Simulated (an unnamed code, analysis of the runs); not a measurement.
# Scatterers in a linear Cu chain, part 3 of 6

Wanted: T(E), conductance and thermopower of the chain with each of a few defects.

unnamed code; DFT RPBE, plane waves, PAW; relaxation of a chain's period (the session's first sound run).

So far, conductance of the lead as this run defines it (G₀): step 3 (the wire at its relaxed period) 1.07.

### Step 5. Transmission, 15 atoms, defect NO placed at the side, bridge site

This step: DFT RPBE, plane waves, PAW; transmission of a junction in a chain (unnamed code).

The cell is now read as a scatterer between two semi-infinite leads, named by two sites one period apart. The scattering states in its self-consistent potential are matched to the leads' states at each energy. One point across is taken, as for a wire in vacuum.

Input file input.yaml:

```yaml
crystal:
  lattice:
    - [7.5, 0.0, 0.0]
    - [0.0, 7.5, 0.0]
    - [0.0, 0.0, 30.475104666]
  atoms:
    - { symbol: Cu, position: [0.5, 0.5, 0.0] }
    - { symbol: Cu, position: [0.5, 0.5, 0.076923077] }
    - { symbol: Cu, position: [0.5, 0.5, 0.153846154] }
    - { symbol: Cu, position: [0.5, 0.5, 0.230769231] }
    - { symbol: Cu, position: [0.5, 0.6346148744, 0.3015248092] }
    - { symbol: Cu, position: [0.5, 0.4947787196, 0.3718522408] }
    - { symbol: Cu, position: [0.5, 0.6281056697, 0.4423336962] }
    - { symbol: Cu, position: [0.5, 0.629435136, 0.5578698696] }
    - { symbol: Cu, position: [0.5, 0.4953661401, 0.6283139744] }
    - { symbol: Cu, position: [0.5, 0.6361648786, 0.6986086497] }
    - { symbol: Cu, position: [0.5, 0.5, 0.769230769] }
    - { symbol: Cu, position: [0.5, 0.5, 0.846153846] }
    - { symbol: Cu, position: [0.5, 0.5, 0.923076923] }
    - { symbol: "N", position: [0.5, 0.7308965011, 0.4999982634] }
    - { symbol: O, position: [0.5, 0.8937058702, 0.4999121868] }
kpoints:
  mp_grid: { grid: [1, 1, 4] }
scf:
  occupations: { method: fermi_dirac, width: 0.05 }
hamiltonian:
  xc: rpbe
output:
  transmission:
    e_range: [-2, 2]
    de: 0.035
    kmesh: [1, 1]
    reduced_basis: true
    leads: [[12, 0]]
  dos: { projected: true, e_range: [-4, 3] }
  write_potential: true
  write_density: true
  volumetric_format: npy
  elf: true
```

Run with:

```console
$ dft run input.yaml --threads 4 --pin off --max-ram 8192MiB --backend cpu --events-out ev --progress --plain --runs-dir out
```

Numbers of over 12 decimals in the logs are rounded to 6 here.

What it wrote:

```text
[...]
Crystal: 15 atoms, lattice volume = 1714.225 Å³
Basis set: ecut = 420 eV, 33613 PW (Γ)
Bands: 155, of which v1, the nominal top of the filled ones, is band 129 counted from 1 (128 counted from 0)
Symmetry: 2 space group operations
[...]
k-points: 3 of 4 (time reversal used)
[...]
SCF iter   1: F=—  HF=-87126.476291 eV  |F-HF|=—  |Δ(HF+E_count)|=         —  Δρ=8.92e-3  dr2=3.88e0  ethr=1.77e-3  ⟨swp⟩=7.3  Hψ=2020  notcnv=0  defer=18
[...]
SCF iter  17: F=-87126.338469 eV  HF=-87126.338469 eV  |F-HF|=5.84e-8  |Δ(HF+E_count)|=   5.99e-8  Δρ=1.72e-6  dr2=5.86e-8  ethr=3.88e-11  ⟨swp⟩=3.0  Hψ=1066  notcnv=0
SCF 1 converged in 17 iterations: F = -87126.338469 eV  dr2 = 5.86e-8
[...]
transmission: 38 of 228 steps passed
transmission: 76 of 228 steps passed
[...]
transmission: 228 of 228 steps passed
WARN: The output density's exchange-correlation potential varies sharply where the density is thin. Do not read a vacuum level from v_tot or v_xc, or from such a field of the output density. On a cell that repeats whose density bears no net charge and no dipole along the vacuum's axis use v_es (v_loc + v_h of the components); under efield.dipole_correction with no amplitude use v_es + v_field, which holds any externa [...]
SCF converged after 17 iterations
Free energy (F): -87126.338469 eV
[...]
Internal energy: -87126.226840 eV  (E = F + TS)
E sigma→0 (E₀):  -87126.282654 eV
Entropy (-TS):   -0.111630 eV (-7.442 meV/atom)
Fermi energy:    -2.796504 eV
[...]
--- Band table (eV) ---
  k-point 0: bands = [... 125 lower, -2.9775, -2.9535, -2.9338, -2.8851, -2.8040, -2.5779, -2.0835, -1.5592, ... 22 higher]
  k-point 1: bands = [... 125 lower, -3.0113, -2.9750, -2.9405, -2.9339, -2.6700, -2.5778, -2.1772, -1.4783, ... 22 higher]
  k-point 2: bands = [... 125 lower, -3.0940, -2.9759, -2.9434, -2.9340, -2.5778, -2.5568, -2.2868, -1.4017, ... 22 higher]
--- Transmission ---
  basis      : 497 plane waves across, 38 finite elements along
  points     : 1, standing for a mesh of 1 x 1
  unconverged: the k-mesh may be too coarse, since an axis without vacuum has one point: set a kmesh with more there, and mesh_tolerance
[...]
crystal 0  : Cu1, at the sites [12, 0], period 2.3442 Å, over 16.41 Å; its Hamiltonian steps by up to 29.6 meV: too much for a lead, lay more layers or, if its atoms are ordered, name the step of that order
[...]
filled         : 65.6 meV over the level at which it is neutral
    channels       : 1.000000e0 a spin
[...]
junction   : crystal 0 to crystal 0, 0.47 to 28.60 Å
    transmission   : 7.905283e-1 a spin
    error estimate : 6.409216e-5 a spin from the reduction of the transverse basis, at the most 9.487356e-4 at -1.055000 eV
    conductance    : 1.0772e14 S/m² at 300 K (1.0865e14 on every other energy)
    error estimate : 0.9 % from the energy spacing and 0.0 % from band edges of the leads and from resonances (wavevectors taken as independent; lower de), 0.0 % from the reduction of the transverse basis, 7.4 % from the steps of its leads' Hamiltonians or their offsets (lay more layers), 6.4 % from the distance to neutral
    resistance     : 2.2535e-3 Ω µm² beyond half of each lead's own
```

Elapsed: 56 s, on 4 threads of Intel Xeon Platinum 8488C (Sapphire Rapids), shared host; peak memory 3.1 GiB; 3.4 min of CPU time.

Numbers from this step:

- energy at zero smearing: -87126.2827 eV
- transmission at the energy nearest the Fermi level, one spin: 0.7905
- step of the lead's Hamiltonian: 29.6 meV
- conductance of the junction: 0.7820 G₀

The transmission, one spin by energy, zero at the Fermi level:

```csv
energy (eV),"transmission, one spin"
-2.000,0.712
-1.790,0.0425
-1.615,0.813
-1.405,0.103
-1.195,0.413
-1.055,0.981
-0.985,0.278
-0.810,0.252
-0.600,0.133
-0.390,0.707
-0.250,1.000
-0.215,0.987
-0.005,0.791
0.205,0.575
0.415,0.393
0.590,0.280
0.800,0.188
1.010,0.131
1.185,0.102
1.395,0.0819
1.605,0.0730
1.815,0.0740
```

Open channels of the lead, one spin against energy, zero at the Fermi level:

```csv
energy (eV),"open channels of the lead, one spin"
-2.00,1
-1.90,1
-1.79,1
-1.69,1
-1.58,3
-1.48,3
-1.37,3
-1.23,3
-1.12,3
-1.02,3
-0.92,4
-0.81,6
-0.70,6
-0.60,6
-0.49,6
-0.39,4
-0.28,4
-0.18,4
-0.07,1
-0.01,1
0.07,1
0.17,1
0.28,1
0.38,1
0.48,1
0.59,1
0.69,1
0.80,1
0.91,1
1.01,1
1.11,1
1.22,1
1.36,1
1.47,1
1.57,1
1.68,1
1.78,1
1.89,1
1.99,1
```

Projected DOS an atom over height of the atomic layer and energy from the Fermi level. Layers: Cu Cu Cu Cu Cu Cu Cu NO Cu Cu Cu Cu Cu Cu (hydrogen named only where alone); broadened by a Gaussian of 0.15 eV, since few k-points sample the long cell.

Values in states/eV, 22 rows by 14 columns, each cell a mean:
```
 0.7  0.2  0.1  0.5  0.4  0.1  0.2  0.1  0.2  0.1  0.4  0.5  0.1  0.2
 0.4  0.1  0.0  0.3  0.2  0.0  0.1  0.1  0.1  0.0  0.2  0.3  0.0  0.1
 0.0  0.2  0.1  0.1  0.2  0.1  0.1  0.1  0.1  0.1  0.2  0.1  0.1  0.2
 0.0  0.5  0.3  0.2  0.5  0.2  0.3  0.3  0.3  0.2  0.5  0.2  0.3  0.5
 0.2  0.3  0.3  0.2  0.3  0.2  0.4  1.4  0.4  0.2  0.3  0.2  0.3  0.3
 1.3  1.0  1.1  0.6  0.4  0.3  0.5  2.0  0.5  0.3  0.4  0.6  1.1  1.0
 3.6  4.3  4.1  2.7  0.9  0.4  0.5  0.8  0.5  0.4  0.9  2.6  4.1  4.3
 6.4  8.2  7.8  7.1  3.3  0.9  0.6  0.5  0.6  0.9  3.2  7.0  7.9  8.2
11.0 11.1 10.3 11.1  8.6  3.4  0.7  0.3  0.7  3.4  8.6 11.1 10.3 11.1
 8.4  7.2  7.8  8.5 10.6  8.7  0.9  0.2  0.9  8.6 10.6  8.5  7.7  7.3
 3.8  3.2  3.7  4.3  6.3 12.1  1.4  0.2  1.4 12.2  6.4  4.3  3.7  3.2
 3.7  3.3  3.7  3.6  4.8  7.2  2.7  0.1  2.8  7.3  4.8  3.6  3.7  3.3
 2.5  2.5  2.2  2.3  3.4  3.3  9.0  0.1  9.2  3.4  3.4  2.3  2.2  2.5
 0.6  0.6  0.6  0.9  1.6  1.7 10.7  0.1 10.6  1.8  1.6  0.9  0.6  0.6
 0.4  0.4  0.4  0.6  1.2  2.0  6.9  0.2  6.8  2.1  1.2  0.6  0.4  0.4
 0.5  0.4  0.4  0.6  1.1  1.7  4.5  0.4  4.5  1.7  1.1  0.6  0.4  0.4
 0.5  0.5  0.6  0.7  0.9  1.2  1.6  0.3  1.6  1.2  0.9  0.8  0.6  0.5
 0.8  0.9  1.0  0.9  0.7  0.9  1.2  0.5  1.2  0.9  0.7  0.9  1.0  0.9
 0.8  0.7  0.6  0.4  0.3  0.4  0.7  0.3  0.7  0.4  0.3  0.4  0.6  0.7
 0.1  0.1  0.1  0.0  0.0  0.0  0.1  0.0  0.1  0.0  0.0  0.0  0.1  0.1
 0.0  0.0  0.0  0.0  0.0  0.0  0.0  0.0  0.0  0.0  0.0  0.0  0.0  0.0
 0.0  0.0  0.0  0.0  0.0  0.0  0.0  0.0  0.0  0.0  0.0  0.0  0.0  0.0
```
Columns: height of the atomic layer (Å) from 0 to 28.1 (not evenly spaced); rows upwards: energy from the Fermi level (eV) from -3.98 to 1.47.

ELF in the cb plane at fractional x = 0.500, with atoms of Cu and N and O within 0.2 Å of it. It is the smooth field of the valence electrons, not physical close to the nuclei.

Values, 11 rows by 16 columns, each cell a mean:
```
0.03 0.07 0.07 0.02 0.02 0.02 0.11 0.82 0.81 0.40 0.01 0.02 0.02 0.05 0.08 0.04
0.09 0.12 0.13 0.07 0.07 0.11 0.06 0.54 0.62 0.16 0.10 0.09 0.05 0.10 0.14 0.10
0.20 0.14 0.16 0.14 0.21 0.20 0.16 0.50 0.53 0.20 0.19 0.23 0.18 0.13 0.17 0.16
0.26 0.29 0.43 0.22 0.27 0.23 0.50 0.53 0.72 0.37 0.34 0.28 0.26 0.22 0.50 0.22
0.25 0.27 0.35 0.22 0.28 0.23 0.45 0.20 0.26 0.32 0.30 0.26 0.27 0.23 0.38 0.21
0.38 0.23 0.23 0.25 0.58 0.23 0.22 0.13 0.05 0.21 0.25 0.34 0.49 0.21 0.23 0.20
0.19 0.20 0.20 0.14 0.21 0.19 0.25 0.09 0.03 0.21 0.25 0.16 0.19 0.16 0.21 0.16
0.18 0.11 0.07 0.12 0.15 0.13 0.12 0.03 0.01 0.09 0.13 0.13 0.15 0.08 0.08 0.16
0.12 0.04 0.02 0.08 0.12 0.06 0.01 0.00 0.00 0.00 0.04 0.10 0.11 0.03 0.02 0.09
0.04 0.01 0.01 0.02 0.04 0.01 0.00 0.04 0.06 0.01 0.00 0.03 0.03 0.01 0.01 0.02
0.01 0.01 0.02 0.01 0.01 0.00 0.07 0.48 0.55 0.22 0.00 0.01 0.01 0.01 0.02 0.01
```
Columns run along c (16.0 Å, from fractional 0.24 to 0.76 of the cell), rows up along b (7.5 Å). Atoms in or near the plane, at fractional coordinates: Cu at (0.30, 0.63), Cu at (0.37, 0.49), Cu at (0.44, 0.63), Cu at (0.56, 0.63), Cu at (0.63, 0.50), Cu at (0.70, 0.64), N at (0.50, 0.73), O at (0.50, 0.89).

Valence density in the cb plane at fractional x = 0.500, with atoms of Cu and N and O within 0.2 Å of it. It is the smooth field of the valence electrons, not physical close to the nuclei.

Ten steps, logarithmic in the rise over the least value, from '0' (0 e/Å³) to '9' (51 e/Å³), each cell a mean:
```
00000000000000000000000233200000000000000000
00000000000000000000001355310000000000000000
00000000000000000000001355310000000000000000
00000000000000000000001244210000000000000000
00000001110000000001101344311110000000001110
00000014541000000014432344323542000000014541
00000037973000000148862233226884100000037973
01211137973111211148962111126984111211137973
15652114541125641125641000014652114652114541
27984101110138972111110000001111127983101110
26873000000037962000000000000000026973000000
12431000000013431000000000000000013431000000
00100000000001100000000000000000000100000000
00000000000000000000000000000000000000000000
00000000000000000000000000000000000000000000
00000000000000000000000000000000000000000000
00000000000000000000000000000000000000000000
00000000000000000000000000000000000000000000
00000000000000000000000000000000000000000000
00000000000000000000000011000000000000000000
```
Columns run along c (16.0 Å, from fractional 0.21 to 0.73 of the cell), rows up along b (7.5 Å). Atoms in or near the plane, at fractional coordinates: Cu at (0.23, 0.50), Cu at (0.30, 0.63), Cu at (0.37, 0.49), Cu at (0.44, 0.63), Cu at (0.56, 0.63), Cu at (0.63, 0.50), Cu at (0.70, 0.64), N at (0.50, 0.73), O at (0.50, 0.89).

Electrostatic potential energy in the cb plane at fractional x = 0.500, with atoms of Cu and N and O within 0.2 Å of it. With pseudopotentials it is smooth inside the atoms' cores, unlike the true potential.

Ten even steps from '0' (-55 eV) to '9' (2 eV), each cell a mean:
```
99999999999999999999963599999999999999999999
99999999999999999999820279999999999999999999
99999999999999999999820279999999999999999999
99999999999999999999840389999999999999999999
99998778999999998888710168888999999998778999
99985236899999985346710167424799999986324899
99961003799999961003753574000589999983001699
68861003788778850003888884000588778883001688
15884226874126873126899996213786213786224785
02798778861003887678999998777883000588878983
03899999961003899999999999999984001589999984
47999999985336999999999999999997435899999997
89999999998889999999999999999999888999999999
99999999999999999999999999999999999999999999
99999999999999999999999999999999999999999999
99999999999999999999999999999999999999999999
99999999999999999999999999999999999999999999
99999999999999999999999999999999999999999999
99999999999999999999999999999999999999999999
99999999999999999999999999999999999999999999
```
Columns run along c (16.0 Å, from fractional 0.24 to 0.76 of the cell; values clipped at the 3rd and 97th percentile), rows up along b (7.5 Å). Atoms in or near the plane, at fractional coordinates: Cu at (0.30, 0.63), Cu at (0.37, 0.49), Cu at (0.44, 0.63), Cu at (0.56, 0.63), Cu at (0.63, 0.50), Cu at (0.70, 0.64), N at (0.50, 0.73), O at (0.50, 0.89).

By hand: the program gives 1.0772 × 10^14 S/m² over the cell's cross-section of 56.25 Å² = 5.625 × 10^-19 m², so one cell conducts 6.059 × 10^-5 S. Divided by G0 = 2e²/h = 7.748 × 10^-5 S this is 0.782 G0, a resistance of 16.5 kΩ.

The conductance is 0.782 G₀, with 1 channel a spin open in the lead. The lead's Hamiltonian steps by 29.6 meV, which the program calls too much for a lead. The largest term of the program's error estimate is 7 %.

### Step 6. Conductance and thermopower from T(E), 15 atoms

This step: Landauer integrals over the computed T(E), interpolated linearly between its energies (analysis of the runs above).

Conductance and thermopower are moments of T(E) over the thermal window; sliding the window along E stands for a gate that leaves T(E) rigid.

This step gave:

- conductance at 300 K, interpolated from T(E): 0.7811 G₀
- thermopower at 300 K: 8.073 μV/K
- Lorenz number over L0: 0.9832

T(E) held rigid; rough near sharp steps of T(E). The conductance at 300 K by shift of the leads' level:

```csv
shift of the leads' level (eV),conductance at 300 K (G₀)
-1.65,0.420
-1.55,0.462
-1.40,0.136
-1.30,0.195
-1.20,0.414
-1.10,0.697
-0.95,0.234
-0.85,0.163
-0.75,0.137
-0.65,0.0928
-0.50,0.383
-0.40,0.676
-0.30,0.920
-0.15,0.912
-0.05,0.818
0.05,0.734
0.15,0.631
0.30,0.488
0.40,0.406
0.50,0.335
0.65,0.250
0.75,0.207
0.85,0.172
0.95,0.145
1.10,0.115
1.20,0.100
1.30,0.0897
1.40,0.0819
1.55,0.0747
1.65,0.0727
```

T(E) held rigid; rough near sharp steps of T(E). Thermopower at 300 K against shift of the leads' level:

```csv
shift of the leads' level (eV),thermopower at 300 K (μV/K)
-1.65,-77.4
-1.55,39.7
-1.40,31.0
-1.30,-58.2
-1.20,-46.3
-1.10,-9.36
-0.95,69.2
-0.85,-9.47
-0.75,34.8
-0.65,-19.6
-0.50,-53.4
-0.40,-30.8
-0.30,-12.3
-0.15,9.19
-0.05,6.01
0.05,9.87
0.15,11.8
0.30,13.2
0.40,13.8
0.50,14.2
0.65,14.2
0.75,13.8
0.85,13.1
0.95,12.2
1.10,10.5
1.20,9.07
1.30,7.54
1.40,5.86
1.55,3.06
1.65,0.955
```

The two levels move by half the bias each and T(E) is held rigid. The current from the zero-bias T(E) by bias:

```csv
bias (V),current from the zero-bias T(E) (μA)
0.000,0
0.100,6.04
0.200,12.0
0.300,18.0
0.400,23.9
0.500,29.9
0.600,35.5
0.700,40.7
0.800,45.2
0.900,49.1
1.000,52.2
1.100,54.6
1.200,56.5
1.300,58.0
1.400,59.3
1.500,60.6
1.600,61.9
1.700,63.3
1.800,64.6
1.900,65.9
2.000,67.6
```

By hand, Mott's formula: S = −(π²k²T/3e) d ln T/dE, and π²k²T/3e = 7.33 μV/K × eV at 300 K. The computed T is 0.844 at -0.075 eV and 0.719 at +0.065 eV, so d ln T/dE ≈ -1.14 per eV and S ≈ 8.36 μV/K, against 8.07 from the integrals.

The thermopower is 8.07 μV/K. The Lorenz ratio is 0.98, where the Wiedemann-Franz law gives 1. Moving the level by up to 0.1 eV either way gives 6.0 to 11 μV/K.

(Part 3 of 6 ends here.)

[Logs are printed without paths, hosts, clocks, repeated set-up lines and the standing remarks that a program may print on its own settings, such as how far it seeks lower states.]

[Hosts, paths, dates, database ids (printed as entryN), source tags and the programs' standing remarks are cut or masked in the printed files.]
